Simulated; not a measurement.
# Simulated STM of Cu(111)-(2x1)-S, hcp site, part 2 of 3

Aim: Tersoff-Hamann images and vacuum spectra of Cu(111)-(2x1)-S, hcp site.

Plane-wave DFT, r2SCAN, built-in PAW (the session's first sound run).

So far, work function, upper face (eV): step 2 (relaxation) 5.58.

## Step 3: Images and spectra

This step: plane-wave DFT, r2SCAN, built-in PAW; Tersoff-Hamann images.

In the Tersoff-Hamann model the current follows the density of the states between the Fermi level and the bias, at the tip's place. That density is a faint tail, so the mesh is dense, empty bands are added and converged tightly, and narrow windows give the spectrum.

Input file input.yaml:

```yaml
crystal:
  lattice:
    - [5.1053109602, 0.0, 0.0]
    - [1.27632774, 2.2106644929, 0.0]
    - [0.0, 0.0, 25.1683128049]
  atoms:
    - { symbol: Cu, position: [0.0, 0.0, 0.3377262539] }
    - { symbol: Cu, position: [0.5, 0.0, 0.3377262539] }
    - { symbol: Cu, position: [0.16666667, 0.33333333, 0.420538101] }
    - { symbol: Cu, position: [0.66666667, 0.33333333, 0.420538101] }
    - { symbol: Cu, position: [0.3344479765, 0.6655520235, 0.5011959394] }
    - { symbol: Cu, position: [0.8311680101, 0.6688319899, 0.5016062042] }
    - { symbol: Cu, position: [-0.0071802982, 0.0071802982, 0.5813260594] }
    - { symbol: Cu, position: [0.5065635876, -0.0065635876, 0.58443314] }
    - { symbol: S, position: [0.2946548602, 0.7053451398, 0.6524499008] }
kpoints:
  mp_grid: { grid: [12, 30, 1] }
hamiltonian:
  xc: r2scan
scf:
  occupations: { method: fermi_dirac, width: 0.05 }
  convergence: { dr2_threshold: 1.0e-09 }
  n_extra_bands: 20
efield:
  axis: 3
  dipole_correction: true
  ramp_position: 0.97
  ramp_width: 0.06
output:
  band_densities:
    - { e_range: [-0.3, 0] }
    - { e_range: [-1.0, 0] }
    - { e_range: [-2.0, 0] }
    - { e_range: [0, 0.3] }
    - { e_range: [0, 1.0] }
    - { e_range: [0, 2.0] }
    - { e_range: [-2.0, -1.8] }
    - { e_range: [-1.8, -1.6] }
    - { e_range: [-1.6, -1.4] }
    - { e_range: [-1.4, -1.2] }
    - { e_range: [-1.2, -1.0] }
    - { e_range: [-1.0, -0.8] }
    - { e_range: [-0.8, -0.6] }
    - { e_range: [-0.6, -0.4] }
    - { e_range: [-0.4, -0.2] }
    - { e_range: [-0.2, 0.0] }
    - { e_range: [0.0, 0.2] }
    - { e_range: [0.2, 0.4] }
    - { e_range: [0.4, 0.6] }
    - { e_range: [0.6, 0.8] }
    - { e_range: [0.8, 1.0] }
    - { e_range: [1.0, 1.2] }
    - { e_range: [1.2, 1.4] }
    - { e_range: [1.4, 1.6] }
    - { e_range: [1.6, 1.8] }
    - { e_range: [1.8, 2.0] }
  band_residual_tolerance: 0.0001
  dos: { projected: true, e_range: [-5, 4] }
  write_potential: true
  write_density: true
  volumetric_format: npy
```

The run is started by

```console
$ dft run input.yaml --threads 4 --pin off --max-ram 6144MiB --backend cpu --events-out ev --progress --plain --runs-dir out
```

Numbers of over 12 decimals in the logs are rounded to 6 here.

What it wrote:

```text
Warning: crystal.symmetry: narrowed to the stabiliser of the k-point mesh — unitary ops 2 → 1; excluded 1 operation that carries a point of the 12×30×1 mesh (shift [0, 0, 0]) off the mesh (the run samples exactly the mesh kpoints.mp_grid names, as under crystal.symmetry.detect: false, and its converged state has the mesh's symmetry, not the crystal's; ε∞, the Born charges and the force constants of a linear response (`dielectric:` by the response, `phonons.method: dfpt`) are averaged over those of the crystal's operations that the state keeps within a tolerance, where `mesh_tensors`, `unaveraged_element` or `gamma_mean_max_change_ev_ang2` stands beside them; [rest of the remark cut]
[...]
Crystal: 9 atoms, lattice volume = 284.053 Å³
Basis set: ecut = 500 eV, 7255 PW (Γ), exchange–correlation on 160×80×768 points (64 copies of the dense FFT grid, shifted against one another)
Bands: 99, of which v1, the nominal top of the filled ones, is band 79 counted from 1 (78 counted from 0)
Symmetry: 1 space group operations
k-points: 182 of 360 (time reversal used)
[...]
SCF iter   1: F=—  HF=-53954.422193 eV  |F-HF|=—  |Δ(HF+E_count)|=         —  Δρ=2.49e-2  dr2=1.02e0  dr2_τ=1.41e-2  ethr=1.77e-3  p=-0.033 e·Å  D=-2.11e-2 V/Å  ΔV_dip=0.53 eV  dr2_dipole=2.38e-3  V_vac-E_F(+/−)=5.57/5.04 eV  ⟨swp⟩=7.8  Hψ=79790  notcnv=0  defer=1475
[...]
SCF iter  18: F=-53954.285698 eV  HF=-53954.285698 eV  |F-HF|=5.24e-10  |Δ(HF+E_count)|=  4.87e-10  Δρ=2.90e-7  dr2=6.28e-10  dr2_τ=1.47e-12  ethr=1.00e-12  p=-0.045 e·Å  D=-2.85e-2 V/Å  ΔV_dip=0.72 eV  dr2_dipole=1.71e-11  V_vac-E_F(+/−)=5.54/4.82 eV  ⟨swp⟩=8.1  Hψ=58477  notcnv=0
SCF 1 converged in 18 iterations: F = -53954.285698 eV  dr2 = 6.28e-10
[...]
WARN: The input density's exchange-correlation potential varies sharply where the density is thin. Do not read a vacuum level from v_tot or v_xc, or from such a field of the output density. On a cell that repeats whose density bears no net charge and no dipole along the vacuum's axis use v_es (v_loc + v_h of the components); under efield.dipole_correction with no amplitude use v_es + v_field, which holds any external [...]
SCF converged after 18 iterations
[...]
Free energy (F): -53954.285698 eV
[...]
Internal energy: -53954.261084 eV  (E = F + TS)
E sigma→0 (E₀):  -53954.273391 eV
Entropy (-TS):   -0.024615 eV (-2.735 meV/atom)
Fermi energy:    2.848110 eV
Dipole field:    D = -0.028526 V/Å  (p = -0.044780 e·Å, saw-weighted, corrected)
Work function:   Φ+ = 5.5358 eV   Φ− = 4.8178 eV
[...]
--- Band table (eV; the first three rows and the last of 182) ---
  k-point 0: bands = [... 75 lower, 1.2269, 1.4422, 1.4510, 2.0480, 2.5085, 3.3796, 3.9543, 4.3773, ... 16 higher]
  k-point 1: bands = [... 75 lower, 1.2102, 1.3948, 1.4605, 2.1389, 2.5587, 3.3545, 3.9700, 4.5661, ... 16 higher]
  k-point 2: bands = [... 75 lower, 1.1936, 1.3223, 1.4595, 2.3411, 2.6798, 3.3267, 4.1107, 4.9679, ... 16 higher]
  k-point 181: bands = [... 75 lower, 2.4584, 2.6196, 2.8877, 3.3534, 3.9167, 4.9820, 5.8467, 7.4465, ... 16 higher]
--- Band densities, each state counted as filled ---
  window                                       electrons  max residual (eV)  cut levels
  e_range: [-0.3, 0]                            0.800000             3.0e-6           0
  e_range: [-1, 0]                              3.461111             3.0e-6           0
  e_range: [-2, 0]                             20.172222             3.0e-6           0
  e_range: [0, 0.3]                             0.888889             7.8e-6           0
  e_range: [0, 1]                               2.644444             4.3e-5           0
  e_range: [0, 2]                               5.038889             4.3e-5           0
  e_range: [-2, -1.8]                           5.961111             1.4e-6           0
  e_range: [-1.8, -1.6]                         6.966667             2.4e-6           0
  e_range: [-1.6, -1.4]                         1.944444             2.7e-6           0
  e_range: [-1.4, -1.2]                         1.061111             2.6e-6           0
  e_range: [-1.2, -1]                           0.777778             2.3e-6           0
  e_range: [-1, -0.8]                           0.861111             2.4e-6           0
  e_range: [-0.8, -0.6]                         0.850000             2.8e-6           0
  e_range: [-0.6, -0.4]                         0.677778             2.9e-6           0
  e_range: [-0.4, -0.2]                         0.622222             2.9e-6           0
  e_range: [-0.2, 0]                            0.450000             3.0e-6           0
  e_range: [0, 0.2]                             0.700000             7.0e-6           0
  e_range: [0.2, 0.4]                           0.422222             7.8e-6           0
  e_range: [0.4, 0.6]                           0.600000             9.0e-6           0
  e_range: [0.6, 0.8]                           0.372222             5.5e-6           0
  e_range: [0.8, 1]                             0.550000             4.3e-5           0
  e_range: [1, 1.2]                             0.588889             6.9e-6           0
  e_range: [1.2, 1.4]                           0.472222             3.1e-5           0
  e_range: [1.4, 1.6]                           0.505556             2.8e-5           0
  e_range: [1.6, 1.8]                           0.472222             3.7e-5           0
  e_range: [1.8, 2]                             0.355556             3.3e-5           0
```

It took 9.2 min on 4 threads of Arm Neoverse V2, shared host; peak memory 4.4 GiB.

In the SCF lines HF is the Harris–Foulkes energy and dr2 the Hartree energy of the density residual, in eV; the loop may stop once dr2 is under the threshold and the program's other checks hold. Hψ counts applications of the Hamiltonian.

Numbers from this step:

```yaml
energy_at_zero_smearing: -53954.2734 eV
work_function_upper_face: 5.536 eV
work_function_lower_face: 4.818 eV
dipole_along_the_normal: -0.04478 e·Å
decay_constant_at_minus_0p3_v: 1.398 Å⁻¹
decay_constant_at_minus_1_v: 1.453 Å⁻¹
decay_constant_at_minus_2_v: 1.474 Å⁻¹
decay_constant_at_plus_0p3_v: 1.361 Å⁻¹
decay_constant_at_plus_1_v: 1.320 Å⁻¹
decay_constant_at_plus_2_v: 1.278 Å⁻¹
step_between_the_vacuum_levels: 0.7180 eV
```

Tip height over the top atom over a1 and a2. Constant current at the density 6.940e-07 e/Å^3, sample bias +0.3 V.

Ten even steps from '_' (3.70 Å) to '@' (4.16 Å):
```
++**##%%@@@@@@@@@@%%##**==--..______..--
==**##%%@@@@@@@@@@%%##**==--..______..--
==**##%%@@@@@@@@@@%%##**==--..______..--
==**##%%@@@@@@@@@@%%##**==--..______..--
==**##%%@@@@@@@@@@%%##**==--..______..--
==**##%%@@@@@@@@@@%%##**==--..______..--
==**##%%@@@@@@@@@@%%##**++--..______..--
==**##%%@@@@@@@@@@%%##**++--..______..--
==**##%%@@@@@@@@@@%%##**++--..______..::
==++##%%@@@@@@@@@@%%##**++--::______..--
==++##%%@@@@@@@@@@%%##**++--::______..--
==**##%%%%@@@@@@@@%%##**++--::______..--
==**##%%%%@@@@@@@@%%##**++--::______..--
==**##%%%%@@@@@@@@%%##**++--::..____..--
==**##%%%%@@@@@@@@%%##**++--::..____..--
==**##%%%%@@@@@@@@%%##**++--::..____..--
==**##%%@@@@@@@@%%%%##**==--::______..--
==**##%%@@@@@@@@%%%%##**==--::______..--
++**##%%@@@@@@@@%%%%##**==--..______..--
++**##%%@@@@@@@@@@%%##**==--..______..--
```
Columns: a1 from 0 to 0.95; rows upwards: a2 from 0 to 0.95.

Tip height over the top atom over a1 and a2. Constant current at the density 4.172e-07 e/Å^3, sample bias -0.3 V.

Ten even steps from '0' (3.71 Å) to '9' (4.17 Å):
```
56789999876542100124
56789999876542100123
56789999887542100023
56789999987542100013
46789999987642100013
46789999987643100013
46789999987643100012
45789999987643100012
45788999987653100012
45678999987653200012
45678999987653210012
45678999987653210113
45678899887653210123
45678899887653211123
46778888887653211123
56778888877653211123
56788888877643211124
56788998876543211124
56788998876543210124
56789999876543100124
```
Columns: a1 from 0 to 0.95; rows upwards: a2 from 0 to 0.95.

Tip height over the top atom over a1 and a2. Constant current at the density 1.478e-06 e/Å^3, sample bias -1 V.

Values in Å, 12 rows by 16 columns, each cell a mean:
```
3.97 4.04 4.09 4.12 4.14 4.13 4.11 4.07 4.00 3.93 3.86 3.80 3.75 3.76 3.81 3.88
3.96 4.04 4.09 4.13 4.15 4.15 4.12 4.08 4.01 3.94 3.86 3.78 3.73 3.74 3.79 3.87
3.95 4.03 4.09 4.13 4.16 4.16 4.14 4.10 4.03 3.95 3.87 3.78 3.72 3.72 3.77 3.85
3.93 4.01 4.08 4.12 4.16 4.16 4.15 4.12 4.05 3.97 3.89 3.80 3.73 3.72 3.76 3.84
3.92 4.00 4.06 4.11 4.15 4.16 4.15 4.12 4.06 3.99 3.91 3.82 3.74 3.72 3.76 3.83
3.91 3.99 4.05 4.10 4.14 4.15 4.14 4.12 4.07 4.01 3.93 3.84 3.76 3.74 3.77 3.83
3.92 3.98 4.04 4.08 4.12 4.13 4.13 4.11 4.07 4.01 3.94 3.86 3.79 3.76 3.78 3.84
3.93 3.99 4.04 4.08 4.11 4.12 4.12 4.10 4.06 4.01 3.94 3.87 3.80 3.78 3.80 3.85
3.94 4.00 4.04 4.08 4.10 4.11 4.10 4.08 4.04 4.00 3.94 3.87 3.81 3.79 3.82 3.87
3.96 4.01 4.05 4.08 4.10 4.10 4.09 4.07 4.02 3.98 3.92 3.86 3.81 3.80 3.83 3.88
3.97 4.02 4.07 4.10 4.11 4.11 4.09 4.06 4.01 3.96 3.90 3.84 3.80 3.79 3.83 3.89
3.97 4.03 4.08 4.11 4.12 4.12 4.09 4.06 4.00 3.94 3.88 3.82 3.78 3.78 3.82 3.89
```
Columns: a1 from 0 to 0.95; rows upwards: a2 from 0 to 0.95.

Tip height over the top atom over a1 and a2. Constant current at the density 2.348e-04 e/Å^3, sample bias -2 V.

Ten even steps from '0' (1.85 Å) to '9' (2.75 Å):
```
67899998876543211235
67899999876543211235
67899999887643100134
67899999987643100124
57899999987653100124
56889999988753200024
56789999998754200023
56789999998764210023
46788999998764310123
46778999998765321123
46678899998765321123
56678899988765421224
56678888888765422234
56778888888765432234
56778888887765432234
66778888877765432235
67788888877655322245
67888888776654322245
67888888876654322245
67889998876543221235
```
Columns: a1 from 0 to 0.95; rows upwards: a2 from 0 to 0.95.

Density over a1 and a2. Constant height 4 Å over the top atom, sample bias -0.3 V.

Ten even steps from '_' (2.04 × 1e-7 e/Å³) to '@' (6.85 × 1e-7 e/Å³):
```
--==**##%%@@%%%%##**==--::..________..::
--==**##%%@@@@%%##**++--::..________..::
--==**##%%@@@@%%##**++--::..__________..
--==**##@@@@@@@@%%**++--::..__________..
--==**##%%@@@@@@%%##++==::..__________..
::==++##%%@@@@@@%%##++==::..__________..
::==++##%%@@@@@@%%##++==::..__________..
::--++**%%@@@@@@%%##**==--..__________..
::--++**%%@@@@@@%%##**==--..__________..
::--++**##%%@@@@%%##**==--....________..
::--==**##%%%%%%%%##**==--::..________..
::--==**##%%%%%%%%##**==--::..________..
::--==**####%%%%####**==--::..________..
::--++**####%%%%##**++==--::..______....
--==++**##########**++==--::..______....
--==++**##########**++==--::..______..::
--==++**##########**++==::....______..::
--==++**##%%%%####**++--::....______..::
--==**##%%%%%%####**==--::..________..::
--==**##%%%%%%%%##**==--::..________..::
```
Columns: a1 from 0 to 0.95; rows upwards: a2 from 0 to 0.95.

Local density of states 4 A over the top atom against energy, zero at the Fermi level; values in e/(Å³ eV):

```tsv
energy (eV)	mean over the cell	over S (atom 9)	over Cu (atom 7)
-1.90	7.9e-7	1.2e-6	7.0e-7
-1.70	8.8e-7	1.3e-6	8.1e-7
-1.50	1.3e-6	2.0e-6	1.1e-6
-1.30	1.5e-6	2.0e-6	1.4e-6
-1.10	1.3e-6	2.0e-6	1.2e-6
-0.90	1.9e-6	3.0e-6	1.7e-6
-0.70	1.6e-6	2.6e-6	1.3e-6
-0.50	1.3e-6	2.2e-6	1.2e-6
-0.30	1.4e-6	2.3e-6	1.4e-6
-0.10	1.2e-6	2.0e-6	1.0e-6
0.10	2.7e-6	4.4e-6	2.2e-6
0.30	2.1e-6	3.2e-6	1.9e-6
0.50	1.5e-6	2.2e-6	1.4e-6
0.70	1.5e-6	2.4e-6	1.5e-6
0.90	2.8e-6	3.8e-6	2.5e-6
1.10	2.5e-6	4.0e-6	2.3e-6
1.30	2.0e-6	3.0e-6	1.6e-6
1.50	2.1e-6	3.1e-6	2.0e-6
1.70	2.5e-6	3.2e-6	2.3e-6
1.90	1.5e-6	2.0e-6	1.5e-6
```

States from 0 to 2 eV. The planar mean of the window's density by height over the top atom:

```tsv
height over the top atom (Å)	planar mean of the window's density (e/Å³)
1.50	0.00293
1.75	0.00151
2.00	7.8e-4
2.25	4.0e-4
2.50	2.1e-4
2.75	1.1e-4
3.00	5.6e-5
3.25	2.9e-5
3.50	1.5e-5
3.75	8.1e-6
4.00	4.3e-6
4.25	2.3e-6
4.50	1.2e-6
4.75	6.4e-7
5.00	3.4e-7
5.25	1.8e-7
5.50	9.8e-8
5.75	5.2e-8
6.00	2.8e-8
6.25	1.5e-8
6.50	7.9e-9
6.75	4.1e-9
7.00	2.1e-9
```

Projected DOS per atom over height of the atomic layer and energy from the Fermi level. Layers: Cu2 Cu2 Cu2 Cu2 S from below.

Values in states/eV, 22 rows by 5 columns, each cell a mean:
```
0.03 0.04 0.07 0.05 0.44
0.06 0.07 0.08 0.10 0.33
0.08 0.09 0.10 0.13 0.22
0.09 0.10 0.11 0.12 0.27
0.13 0.11 0.10 0.14 0.20
0.12 0.13 0.10 0.13 0.29
0.19 0.17 0.13 0.19 0.21
0.19 0.19 0.14 0.19 0.39
0.23 0.22 0.18 0.18 0.27
0.27 0.22 0.20 0.21 0.41
0.28 0.23 0.24 0.26 0.60
0.36 0.30 0.32 0.46 0.95
0.39 0.32 0.39 0.65 0.81
2.99 2.37 1.89 1.17 0.59
4.82 3.69 3.61 2.81 0.42
3.91 2.79 3.38 3.00 0.38
4.62 2.85 2.68 3.21 0.51
2.94 3.51 3.69 3.64 0.47
1.94 2.42 2.35 2.72 0.69
1.49 2.15 1.78 2.24 0.86
1.05 2.30 2.50 2.17 0.94
0.55 1.31 1.16 1.06 0.81
```
Columns: height of the atomic layer (Å) from 8.5 to 16.4 (not evenly spaced); rows upwards: energy from the Fermi level (eV) from -4.97 to 3.92.

Band density in the ca plane at fractional y = 0.666, with atoms of Cu and S within 0.2 Å of it.

Ten steps, logarithmic in the rise over the least value, from '0' (0.00 Å⁻³) to '9' (0.14 Å⁻³), each cell a mean:
```
33333333332234653322221100000000000000000000
33333333332236983332221100000000000000000000
33333223333227983332221100000000000000000000
33333222323324653332222100000000000000000000
33333222333333332333222100000000000000000000
33343222333333322234321111100000000000000000
33332222333333332223211233211000000000000000
23332222333224653221112454432000000000000000
23322222222226984221114554542100000000000000
22322222222237984321124542543100000000000000
23332222222234653321113444542100000000000000
23333222332223333322212344432100000000000000
33343223332223333322321222221000000000000000
33333233332223333322221111110000000000000000
```
Columns run along c (16.0 Å, from fractional 0.30 to 0.94 of the cell), rows up along a (5.1 Å). Atoms in or near the plane, at fractional coordinates: Cu at (0.50, 0.33), Cu at (0.50, 0.83), S at (0.65, 0.29).

Band density in the ca plane at fractional y = 0.666, with atoms of Cu and S within 0.2 Å of it.

Values in Å⁻³, 8 rows by 16 columns, each cell a mean:
```
0.02 0.02 0.01 0.01 0.02 0.12 0.01 0.01 0.01 0.00 0.00 0.00 0.00 0.00 0.00 0.00
0.02 0.02 0.01 0.01 0.03 0.26 0.01 0.01 0.00 0.00 0.00 0.00 0.00 0.00 0.00 0.00
0.02 0.02 0.01 0.02 0.01 0.02 0.02 0.02 0.01 0.00 0.00 0.00 0.00 0.00 0.00 0.00
0.02 0.02 0.01 0.02 0.01 0.01 0.02 0.02 0.02 0.03 0.01 0.00 0.00 0.00 0.00 0.00
0.01 0.01 0.01 0.01 0.02 0.15 0.01 0.01 0.07 0.12 0.02 0.00 0.00 0.00 0.00 0.00
0.01 0.01 0.01 0.01 0.04 0.29 0.01 0.01 0.07 0.07 0.02 0.00 0.00 0.00 0.00 0.00
0.02 0.02 0.01 0.02 0.01 0.03 0.01 0.02 0.07 0.08 0.01 0.00 0.00 0.00 0.00 0.00
0.02 0.02 0.01 0.02 0.01 0.02 0.01 0.03 0.02 0.02 0.00 0.00 0.00 0.00 0.00 0.00
```
Columns run along c (16.0 Å, from fractional 0.30 to 0.94 of the cell), rows up along a (5.1 Å). Atoms in or near the plane, at fractional coordinates: Cu at (0.50, 0.33), Cu at (0.50, 0.83), S at (0.65, 0.29).

Band density in the ca plane at fractional y = 0.666, with atoms of Cu and S within 0.2 Å of it.

Ten steps, logarithmic in the rise over the least value, from '0' (0.0 Å⁻³) to '9' (5.1 Å⁻³), each cell a mean:
```
01111000111013542101110000000000000000000000
01110000000026984100000000000000000000000000
00100000000027984100000000000000000000000000
01111000111014652101110000000000000000000000
11222001221001221011210000000000000000000000
12332102332100000012320000000000000000000000
11232101221001211012210122110000000000000000
01111000110014552001101233320000000000000000
00000000000037984100001333321000000000000000
00000000000037984100002321321000000000000000
01111000110024652101101333321000000000000000
11222101221011221012211233210000000000000000
12332102332000110012321122100000000000000000
11232101221001111012210000000000000000000000
```
Columns run along c (16.0 Å, from fractional 0.30 to 0.94 of the cell), rows up along a (5.1 Å). Atoms in or near the plane, at fractional coordinates: Cu at (0.50, 0.33), Cu at (0.50, 0.83), S at (0.65, 0.29).

By hand: a state at energy E under a flat barrier decays with κ = 0.512 √(barrier in eV) Å⁻¹. For the window at +0.3 V the mean barrier is 5.54 − (+0.15) = 5.39 eV, so κ = 1.19 Å⁻¹ for states at the zone centre; the fit gives 1.36 Å⁻¹. It is larger, as for states with momentum along the surface, which decay faster.

Over the biases and setpoints the corrugation runs from 0.36 to 1.1 Å.

[end of part 2 of 3]

[Logs are printed without paths, hosts, clocks, repeated set-up lines and the standing remarks that a program may print on its own settings, such as how far it seeks lower states.]

[Hosts, paths, dates, database ids (printed as entryN), source tags and the programs' standing remarks are cut or masked in the printed files.]
